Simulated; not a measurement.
# Mo(110) / 5.5 Å vacuum / W(110) under bias

How does Mo(110) / 5.5 Å vacuum / W(110) conduct as the bias rises, and where does the voltage fall?

Calculated with an electronic-structure code; plane-wave DFT, PBE, PAW files; density and current solved under bias between two reservoirs (Landauer), atoms on ideal sites; PAW set soft_1.

### Step 1. The starting structure

The cell holds 22 atoms: 11 Mo and 11 W. Its edges and angles: a = 2.725 Å, b = 2.725 Å, c = 64.385 Å, α = 90.0°, β = 90.0°, γ = 109.5°. It derives from Mo and W. Regions: left lead, 11 atoms (11 Mo); right lead, 11 atoms (11 W). Vacuum lies along c.

### Step 2. Current against voltage

The density is solved on a 8×8 mesh with one point along the slab's normal, since vacuum closes the cell; the transmission takes a finer 16×16 mesh, because tunnelling weighs small parts of the zone. The current is taken at 300 K, and the energy step of 0.036 eV resolves that Fermi function; the density is filled with the wider smearing of 0.1 eV, which the coarser mesh needs. The outer part of each lead acts as a reservoir. Both signs of the bias are run because the two electrodes differ.

input.yaml

```yaml
crystal:
  lattice:
    - [1.5735, -2.2252650404, 0.0]
    - [1.5735, 2.2252650404, 0.0]
    - [0.0, 0.0, 64.3850356013]
  atoms:
    - { symbol: Mo, position: [0.0, 0.0, 0.1087209153] }
    - { symbol: Mo, position: [0.5, 0.5, 0.1432827513] }
    - { symbol: Mo, position: [0.0, 0.0, 0.1778445872] }
    - { symbol: Mo, position: [0.5, 0.5, 0.2124064232] }
    - { symbol: Mo, position: [0.0, 0.0, 0.2469682592] }
    - { symbol: Mo, position: [0.5, 0.5, 0.2815300952] }
    - { symbol: Mo, position: [0.0, 0.0, 0.3160919312] }
    - { symbol: Mo, position: [0.5, 0.5, 0.3506537672] }
    - { symbol: Mo, position: [0.0, 0.0, 0.3852156032] }
    - { symbol: Mo, position: [0.5, 0.5, 0.4197774391] }
    - { symbol: Mo, position: [0.0, 0.0, 0.4543392751] }
    - { symbol: W, position: [0.0, 0.0, 0.5397628514] }
    - { symbol: W, position: [0.5, 0.5, 0.5749144747] }
    - { symbol: W, position: [0.0, 0.0, 0.6100660981] }
    - { symbol: W, position: [0.5, 0.5, 0.6452177214] }
    - { symbol: W, position: [0.0, 0.0, 0.6803693447] }
    - { symbol: W, position: [0.5, 0.5, 0.7155209681] }
    - { symbol: W, position: [0.0, 0.0, 0.7506725914] }
    - { symbol: W, position: [0.5, 0.5, 0.7858242147] }
    - { symbol: W, position: [0.0, 0.0, 0.8209758381] }
    - { symbol: W, position: [0.5, 0.5, 0.8561274614] }
    - { symbol: W, position: [0.0, 0.0, 0.8912790847] }
kpoints:
  mp_grid: { grid: [8, 8, 1] }
hamiltonian:
  xc: pbe
  pseudopotentials: { kind: paw, paw: { folder: soft_1 } }
scf:
  occupations: { method: fermi_dirac, width: 0.1 }
  max_iter: 80
output:
  current_voltage:
    leads: [[4, 6], [15, 17]]
    bias: [0.8, -0.8, 1.6, -1.6]
    kmesh: [16, 16]
    de: 0.036
    electrode_ends: [10, 11]
  write_potential: true
  write_density: true
  volumetric_format: npy
  elf: true
```

Started as:

```
$ dft run input.yaml --threads 4 --pin off --max-ram 15360MiB --backend cpu --events-out ev --progress --plain --runs-dir out
```

Numbers of over 12 decimals in the logs are rounded to 6 here.

Output:

```text
Engine: dft, aarch64-unknown-linux-gnu
Pseudopotentials: kind: paw
Pseudopotential: Mo, paw, valence charge 14, recommended cutoff 420 eV (normal), soft_1/Mo.paw
Pseudopotential: W, paw, valence charge 14, recommended cutoff 420 eV (normal), soft_1/W.paw
Functional definition: PBE
  parameter kappa = 0.804
  parameter beta = 0.066725
  exchange = pbe_x(kappa = kappa, mu = beta*pi^2/3)
  correlation = pbe_c(beta = beta)
Crystal: 22 atoms, lattice volume = 450.883 Å³
Basis set: ecut = 420 eV, 8965 PW (Γ)
Bands: 185, of which v1, the nominal top of the filled ones, is band 154 counted from 1 (153 counted from 0)
Symmetry: 4 space group operations
Space group: Cmm2 (ITA 35), of the structure as read, at distance tolerance 7.7e-5 Å
k-points: 21 of 64
Non-local potential: Mo, projectors of the file, l = 0: 3, l = 1: 2, l = 2: 2, l = 3: 1
Non-local potential: W, projectors of the file, l = 0: 3, l = 1: 2, l = 2: 2, l = 3: 1
PAW form: soft (Blöchl's): semilocal exchange-correlation on the pseudo side does not see the compensation charge
PAW one-centre angular grid: Mo, 590 points (default); XC on 64 Gauss nodes
PAW one-centre angular grid: W, 590 points (default); XC on 64 Gauss nodes
Initial wavefunctions: pseudopotential atomic-orbital guess
Functional: x = pbe(κ = 0.804, μ = 0.219515), c = pbe(β = 0.066725)
SCF iter   1: F=—  HF=-168768.860734 eV  |F-HF|=—  |Δ(HF+E_count)|=         —  Δρ=8.28e-2  dr2=8.18e2  ethr=3.10e-3  ⟨swp⟩=8.5  Hψ=17361  notcnv=0  defer=7
preconditioner: auto → LDOS  [metal: Δε(μ)=0.004 eV  Ē_g=4.997 eV  σ=0.100 eV  W_gap=0.01  n_scr=112 (ndim 8)  ℏωp=20.1 eV  f_vac=0.193  D(μ)=12.60/eV (n_scr^D=46)  β→1.0]
SCF iter   2: F=—  HF=-168760.751886 eV  |F-HF|=—  |Δ(HF+E_count)|=    8.11e0  Δρ=5.10e-2  dr2=9.01e1  ethr=3.10e-3  ⟨swp⟩=4.6  Hψ=10746  notcnv=0  defer=19
SCF iter   3: F=—  HF=-168756.726343 eV  |F-HF|=—  |Δ(HF+E_count)|=    4.03e0  Δρ=1.08e-2  dr2=1.29e0  ethr=3.10e-3  ⟨swp⟩=3.5  Hψ=9262  notcnv=0  defer=15
SCF iter   4: F=—  HF=-168756.459736 eV  |F-HF|=—  |Δ(HF+E_count)|=   2.67e-1  Δρ=2.78e-3  dr2=2.14e-1  ethr=4.19e-4  ⟨swp⟩=3.3  Hψ=7888  notcnv=0  defer=15
SCF iter   5: F=—  HF=-168756.461064 eV  |F-HF|=—  |Δ(HF+E_count)|=   1.33e-3  Δρ=1.33e-3  dr2=2.26e-2  ethr=6.94e-5  ⟨swp⟩=2.1  Hψ=5348  notcnv=0  defer=15
SCF iter   6: F=—  HF=-168756.460677 eV  |F-HF|=—  |Δ(HF+E_count)|=   3.87e-4  Δρ=3.47e-4  dr2=1.42e-3  ethr=7.35e-6  ⟨swp⟩=2.3  Hψ=5390  notcnv=0  defer=15
SCF iter   7: F=—  HF=-168756.460833 eV  |F-HF|=—  |Δ(HF+E_count)|=   1.55e-4  Δρ=1.50e-4  dr2=2.84e-4  ethr=4.61e-7  ⟨swp⟩=2.7  Hψ=6188  notcnv=0  defer=15
SCF iter   8: F=—  HF=-168756.460882 eV  |F-HF|=—  |Δ(HF+E_count)|=   4.98e-5  Δρ=5.01e-5  dr2=3.43e-5  ethr=9.23e-8  ⟨swp⟩=2.3  Hψ=5496  notcnv=0  defer=15
SCF iter   9: F=—  HF=-168756.461673 eV  |F-HF|=—  |Δ(HF+E_count)|=   7.91e-4  Δρ=1.83e-5  dr2=4.25e-6  ethr=1.11e-8  ⟨swp⟩=3.0  Hψ=6649  notcnv=0  defer=15
SCF iter  10: F=—  HF=-168756.461673 eV  |F-HF|=—  |Δ(HF+E_count)|=   4.35e-8  Δρ=7.05e-6  dr2=7.91e-7  ethr=1.38e-9  ⟨swp⟩=2.7  Hψ=5943  notcnv=0  defer=15
SCF iter  11: F=—  HF=-168756.461673 eV  |F-HF|=—  |Δ(HF+E_count)|=   7.27e-8  Δρ=2.52e-6  dr2=1.11e-7  ethr=2.57e-10  ⟨swp⟩=2.6  Hψ=5702  notcnv=0  defer=15
SCF iter  12: F=-168756.461673 eV  HF=-168756.461673 eV  |F-HF|=8.82e-9  |Δ(HF+E_count)|=   1.11e-8  Δρ=1.02e-6  dr2=1.63e-8  ethr=3.25e-11  ⟨swp⟩=9.9  Hψ=10954  notcnv=0
SCF 1 converged in 12 iterations: F = -168756.461673 eV  dr2 = 1.63e-8
  greatest PAW one-centre occupation: 0.999 electrons in one spin orbital (limit 2), on the W atom at site 14 (counted from 0), in its partial waves of l = 0
bias +0 V, iteration  1: dr2 1.33e-2 eV, mean Fermi level 15.6343 eV
bias +0 V, iteration  2: dr2 1.90e-3 eV, mean Fermi level 15.6365 eV
bias +0 V, iteration  3: dr2 1.86e-4 eV, mean Fermi level 15.6364 eV
bias +0 V, iteration  4: dr2 5.92e-6 eV, mean Fermi level 15.6367 eV
bias +0 V, iteration  5: dr2 7.03e-7 eV, mean Fermi level 15.6368 eV
bias +0 V, iteration  6: dr2 8.65e-8 eV, mean Fermi level 15.6369 eV
bias +0.8 V, iteration  1: dr2 6.04e2 eV, mean Fermi level 15.5444 eV
bias +0.8 V, iteration  2: dr2 5.42e1 eV, mean Fermi level 15.6079 eV
bias +0.8 V, iteration  3: dr2 6.69e0 eV, mean Fermi level 15.6290 eV
bias +0.8 V, iteration  4: dr2 1.82e-1 eV, mean Fermi level 15.6373 eV
bias +0.8 V, iteration  5: dr2 2.86e-3 eV, mean Fermi level 15.6382 eV
bias +0.8 V, iteration  6: dr2 2.03e-4 eV, mean Fermi level 15.6383 eV
bias +0.8 V, iteration  7: dr2 2.49e-5 eV, mean Fermi level 15.6383 eV
bias +0.8 V, iteration  8: dr2 1.00e-5 eV, mean Fermi level 15.6382 eV
bias +0.8 V, iteration  9: dr2 5.53e-7 eV, mean Fermi level 15.6382 eV
bias +0.8 V, iteration 10: dr2 5.54e-8 eV, mean Fermi level 15.6382 eV
bias -0.8 V, iteration  1: dr2 6.08e-1 eV, mean Fermi level 15.6428 eV
bias -0.8 V, iteration  2: dr2 9.99e-2 eV, mean Fermi level 15.6453 eV
bias -0.8 V, iteration  3: dr2 1.27e-2 eV, mean Fermi level 15.6473 eV
bias -0.8 V, iteration  4: dr2 3.58e-3 eV, mean Fermi level 15.6484 eV
bias -0.8 V, iteration  5: dr2 1.82e-4 eV, mean Fermi level 15.6486 eV
bias -0.8 V, iteration  6: dr2 3.09e-5 eV, mean Fermi level 15.6488 eV
bias -0.8 V, iteration  7: dr2 1.96e-5 eV, mean Fermi level 15.6487 eV
bias -0.8 V, iteration  8: dr2 4.68e-7 eV, mean Fermi level 15.6487 eV
bias -0.8 V, iteration  9: dr2 2.03e-7 eV, mean Fermi level 15.6486 eV
bias -0.8 V, iteration 10: dr2 1.76e-8 eV, mean Fermi level 15.6486 eV
bias +1.6 V, iteration  1: dr2 6.61e0 eV, mean Fermi level 15.6325 eV
bias +1.6 V, iteration  2: dr2 3.23e-1 eV, mean Fermi level 15.6362 eV
bias +1.6 V, iteration  3: dr2 7.54e-2 eV, mean Fermi level 15.6384 eV
bias +1.6 V, iteration  4: dr2 2.20e-3 eV, mean Fermi level 15.6397 eV
bias +1.6 V, iteration  5: dr2 1.40e-4 eV, mean Fermi level 15.6394 eV
bias +1.6 V, iteration  6: dr2 3.00e-5 eV, mean Fermi level 15.6396 eV
bias +1.6 V, iteration  7: dr2 7.51e-6 eV, mean Fermi level 15.6397 eV
bias +1.6 V, iteration  8: dr2 9.59e-7 eV, mean Fermi level 15.6397 eV
bias +1.6 V, iteration  9: dr2 8.51e-8 eV, mean Fermi level 15.6397 eV
bias -1.6 V, iteration  1: dr2 2.22e0 eV, mean Fermi level 15.6458 eV
bias -1.6 V, iteration  2: dr2 3.42e-1 eV, mean Fermi level 15.6479 eV
bias -1.6 V, iteration  3: dr2 1.79e-2 eV, mean Fermi level 15.6502 eV
bias -1.6 V, iteration  4: dr2 1.29e-3 eV, mean Fermi level 15.6504 eV
bias -1.6 V, iteration  5: dr2 4.13e-4 eV, mean Fermi level 15.6497 eV
bias -1.6 V, iteration  6: dr2 9.06e-6 eV, mean Fermi level 15.6500 eV
bias -1.6 V, iteration  7: dr2 4.88e-6 eV, mean Fermi level 15.6501 eV
bias -1.6 V, iteration  8: dr2 4.98e-7 eV, mean Fermi level 15.6501 eV
bias -1.6 V, iteration  9: dr2 2.06e-8 eV, mean Fermi level 15.6501 eV
transmission: 287 of 2847 steps passed
transmission: 570 of 2847 steps passed
[...]
transmission: 2920 of 2920 steps passed
WARN: The output density's exchange-correlation potential varies sharply where the density is thin. Do not read a vacuum level from v_tot or v_xc, or from such a field of the output density. On a cell that repeats whose density bears no net charge and no dipole along the vacuum's axis use v_es (v_loc + v_h of the components); under efield.dipole_correction with no amplitude use v_es + v_field, which holds any externa [...]
SCF converged after 12 iterations
Free energy (F): -168756.461673 eV
Harris-Foulkes:  -168756.461673 eV  (|F-HF|=8.82e-9)
Internal energy: -168755.988279 eV  (E = F + TS)
E sigma→0 (E₀):  -168756.224976 eV
Entropy (-TS):   -0.473395 eV (-21.518 meV/atom)
Fermi energy:    15.634728 eV
--- Per-component energies (eV) ---
  E_band       = -3388.307689
  E_kinetic    = 9272.860808
  E_local      = -368220.731831  (includes V_loc(G=0)·N_el)
  E_nonlocal   = 1352.588870
  E_hartree    = 181352.775139
  E_xc         = -4877.196233
  E_vxc        = -4953.373911  (∫ρ·V_xc dr)
  E_paw        = -129686.482442  (= ΣΔE_a)
  E_vpaw       = -3545.222465  (= ΣTr[D̂ρ^β])
  E_aug_tail   = 0.002153  (compensation charges beyond the density's cutoff)
  E_ewald      = 142050.195257
  E_smearing   = -0.473395  (= −TS)
  E_closure    = -0.000000  (closes the sum)
  Σ components = -168756.461673   (vs F -168756.461673, Δ=0.00e0)
--- Band table (eV; the first three rows and the last of 21) ---
  k-point 0: bands = [... 150 lower, 14.7234, 14.9208, 14.9650, 14.9720, 15.3307, 15.3770, 15.4919, 15.5704, ... 27 higher]
  k-point 1: bands = [... 150 lower, 14.8037, 14.8235, 14.9294, 15.0325, 15.1033, 15.1899, 15.2955, 15.3681, ... 27 higher]
  k-point 2: bands = [... 150 lower, 14.1417, 14.1854, 14.3661, 14.3991, 16.0415, 16.1112, 16.3354, 16.3630, ... 27 higher]
  k-point 20: bands = [... 150 lower, 16.4155, 16.4321, 16.6540, 16.6777, 16.8844, 16.9038, 17.0265, 17.0683, ... 27 higher]
--- Current–voltage curve ---
  leads      : [4, 6] from 7.00 to 29.25 and [15, 17] from 34.75 to 57.39 Å, reservoirs outside 21.16 and 42.98
  electrodes : end at 29.25 and 34.75 Å
  density    : 358 bands, filled at a thermal energy of 1.000e-1 eV; current at 300 K
  bias (V)   current (A)   every other point   every other energy   edges, levels   drop (V)   electrons moved   misfit (meV)   iterations
        +0      0.0000e0            0.0000e0             0.0000e0        0.0000e0     +0.000            0.00e0           79.1   6
      +0.8     3.5668e-6           3.8968e-6            3.5639e-6       3.3661e-8     +0.744           1.03e-2           90.4   10
      -0.8    -4.2049e-6          -4.2208e-6           -4.2109e-6       7.2305e-8     -0.730          -7.72e-3          108.8   10
      +1.6     5.7069e-6           5.3218e-6            5.7235e-6       4.5421e-8     +1.501           2.12e-2          107.8   9
      -1.6    -7.2736e-6          -7.0135e-6           -7.2976e-6       2.4701e-6     -1.486          -1.80e-2          115.9   9
  At 0 V the conductance is 6.1759e-6 S, 8.8191e13 S/m².
```

Elapsed: 37 min, on 4 threads of Arm Neoverse V1, shared host; peak memory 5.7 GiB; 2.1 h of CPU time.

Reading the cycles: dr2 is the Hartree energy of the density residual (eV), the measure of convergence; HF is the Harris–Foulkes estimate of the energy, which meets the free energy F at convergence.

This step gave:

| Property | Result |
| --- | --- |
| free energy | -168756.4617 eV |
| energy at zero smearing | -168756.2250 eV |
| Fermi energy | 15.63 eV |
| conductance at 0 V | 8.82e13 S/m² |
| conductance at 0 V per cell | 0.07971 G₀ |
| current at 0.8 V | 3.57e-6 A |
| voltage drop at 0.8 V | 0.7436 V |
| current at -0.8 V | -4.20e-6 A |
| voltage drop at -0.8 V | -0.7303 V |
| current at 1.6 V | 5.71e-6 A |
| voltage drop at 1.6 V | 1.501 V |
| current at -1.6 V | -7.27e-6 A |
| voltage drop at -1.6 V | -1.486 V |
| cell area | 7.003 Å² |
| I/V at the lowest positive bias, per cell | 0.05754 G₀ |

Cell area 7.003 Å². Current through one cell, I against bias:

| bias (V) | current through one cell, I (μA) |
| --- | --- |
| -1.60 | -7.27 |
| -0.80 | -4.20 |
| 0.00 | 0 |
| 0.80 | 3.57 |
| 1.60 | 5.71 |

Curves for up to five of the biases; the window between the two Fermi levels is ±V/2. Transmission per spin, zone mean against energy, zero at the mean Fermi level; read off at these points:

| energy (eV) | 0 V | 0.8 V | -0.8 V | 1.6 V | -1.6 V |
| --- | --- | --- | --- | --- | --- |
| -1.00 | - | - | - | 0.0326 | 0.0628 |
| -0.90 | - | - | - | 0.0452 | 0.0897 |
| -0.80 | - | - | - | 0.0474 | 0.107 |
| -0.70 | - | - | - | 0.0642 | 0.104 |
| -0.65 | - | 0.0453 | 0.0623 | 0.0787 | 0.0911 |
| -0.60 | - | 0.0371 | 0.0666 | 0.0707 | 0.0873 |
| -0.50 | - | 0.0518 | 0.0475 | 0.0574 | 0.0642 |
| -0.40 | - | 0.0481 | 0.0600 | 0.0445 | 0.0634 |
| -0.30 | - | 0.0518 | 0.0536 | 0.0319 | 0.0606 |
| -0.25 | 0.0766 | 0.0563 | 0.0566 | 0.0292 | 0.0562 |
| -0.20 | 0.0700 | 0.0507 | 0.0698 | 0.0284 | 0.0490 |
| -0.10 | 0.0833 | 0.0438 | 0.0854 | 0.0273 | 0.0379 |
| 0.00 | 0.0694 | 0.0483 | 0.0792 | 0.0293 | 0.0426 |
| 0.10 | 0.101 | 0.0492 | 0.0733 | 0.0317 | 0.0539 |
| 0.18 | 0.113 | 0.0732 | 0.0651 | 0.0307 | 0.0644 |
| 0.20 | 0.109 | 0.0632 | 0.0643 | 0.0307 | 0.0691 |
| 0.30 | - | 0.0864 | 0.0579 | 0.0392 | 0.0586 |
| 0.32 | - | 0.0932 | 0.0586 | 0.0401 | 0.0544 |
| 0.40 | - | 0.0873 | 0.0635 | 0.0441 | 0.0466 |
| 0.50 | - | 0.0858 | 0.0779 | 0.0454 | 0.0405 |
| 0.60 | - | 0.0551 | 0.0635 | 0.0514 | 0.0410 |
| 0.65 | - | 0.0554 | 0.0568 | 0.0811 | 0.0374 |
| 0.70 | - | - | - | 0.0752 | 0.0472 |
| 0.80 | - | - | - | 0.0631 | 0.0453 |
| 0.90 | - | - | - | 0.0457 | 0.0415 |
| 1.00 | - | - | - | 0.0462 | 0.0291 |

Table of open channels of the leads at 0 V, zone mean by energy, zero at the Fermi level:

| energy (eV) | channels left | channels right |
| --- | --- | --- |
| -0.288 | 0.977 | 0.656 |
| -0.252 | 0.961 | 0.672 |
| -0.216 | 0.977 | 0.703 |
| -0.180 | 1.04 | 0.656 |
| -0.144 | 1.02 | 0.672 |
| -0.108 | 1.13 | 0.672 |
| -0.072 | 1.12 | 0.664 |
| -0.036 | 1.10 | 0.695 |
| 0.000 | 1.10 | 0.719 |
| 0.036 | 1.09 | 0.75 |
| 0.072 | 1.07 | 0.820 |
| 0.108 | 1.09 | 0.805 |
| 0.144 | 1.12 | 0.867 |
| 0.180 | 1.12 | 0.887 |
| 0.216 | 1.18 | 0.977 |
| 0.252 | 1.20 | 0.961 |
| 0.288 | 1.32 | 1.01 |

Hartree potential energy less that at 0 V, planar mean against z:

| z (Å) | 0.8 V (eV) | -0.8 V (eV) | 1.6 V (eV) | -1.6 V (eV) |
| --- | --- | --- | --- | --- |
| 0.0 | 0.00279 | 0.00703 | 0.00854 | 0.00567 |
| 2.5 | 0.203 | -0.193 | 0.409 | -0.395 |
| 5.0 | 0.383 | -0.372 | 0.769 | -0.754 |
| 7.5 | 0.402 | -0.388 | 0.803 | -0.787 |
| 10.0 | 0.402 | -0.388 | 0.804 | -0.787 |
| 12.5 | 0.399 | -0.385 | 0.801 | -0.783 |
| 15.0 | 0.394 | -0.379 | 0.793 | -0.772 |
| 17.5 | 0.389 | -0.371 | 0.782 | -0.755 |
| 20.0 | 0.382 | -0.363 | 0.770 | -0.742 |
| 22.5 | 0.381 | -0.368 | 0.771 | -0.737 |
| 25.0 | 0.370 | -0.349 | 0.753 | -0.731 |
| 27.5 | 0.361 | -0.351 | 0.724 | -0.714 |
| 30.0 | 0.376 | -0.337 | 0.711 | -0.740 |
| 32.5 | -0.179 | -0.0107 | -0.324 | 0.0943 |
| 35.0 | -0.368 | 0.292 | -0.740 | 0.643 |
| 37.5 | -0.353 | 0.325 | -0.715 | 0.703 |
| 40.0 | -0.363 | 0.344 | -0.736 | 0.719 |
| 42.5 | -0.364 | 0.363 | -0.737 | 0.736 |
| 45.0 | -0.367 | 0.377 | -0.746 | 0.751 |
| 47.5 | -0.378 | 0.390 | -0.762 | 0.775 |
| 50.0 | -0.387 | 0.400 | -0.779 | 0.794 |
| 52.5 | -0.394 | 0.407 | -0.789 | 0.806 |
| 55.0 | -0.396 | 0.410 | -0.794 | 0.812 |
| 57.5 | -0.398 | 0.412 | -0.797 | 0.813 |
| 60.0 | -0.341 | 0.352 | -0.680 | 0.696 |
| 62.5 | -0.148 | 0.158 | -0.293 | 0.309 |

Electrostatic potential energy in the ca plane at fractional y = 0.000, with atoms of Mo and W within 0.2 Å of it. With pseudopotentials it is smooth inside the atoms' cores, unlike the true potential.

Ten even steps from '0' (-53 eV) to '9' (20 eV), each cell a mean:
```
40004899999851003799999999863333799999974333
63236899999974235899999999974345899999986434
87678999899987678999999999987668999889998767
98889999889999889999999999999889999889999888
98889999899998888999999999998788999889998878
75457999999985447899999999986456899889987545
51015899999862014799999999863334799999974333
30003899999840002799999999853333699999974333
```
Columns run along c (16.0 Å, from fractional 0.37 to 0.62 of the cell; values clipped at the 3rd and 97th percentile), rows up along a (2.7 Å). Atoms in or near the plane, at fractional coordinates: Mo at (0.39, 0.00), Mo at (0.45, 0.00), W at (0.54, 0.00), W at (0.61, 0.00).

[end of part 1 of 2]

[Logs are printed without paths, hosts, clocks, repeated set-up lines and the standing remarks that a program may print on its own settings, such as how far it seeks lower states.]

[Hosts, paths, dates, database ids (printed as entryN), source tags and the programs' standing remarks are cut or masked in the printed files.]
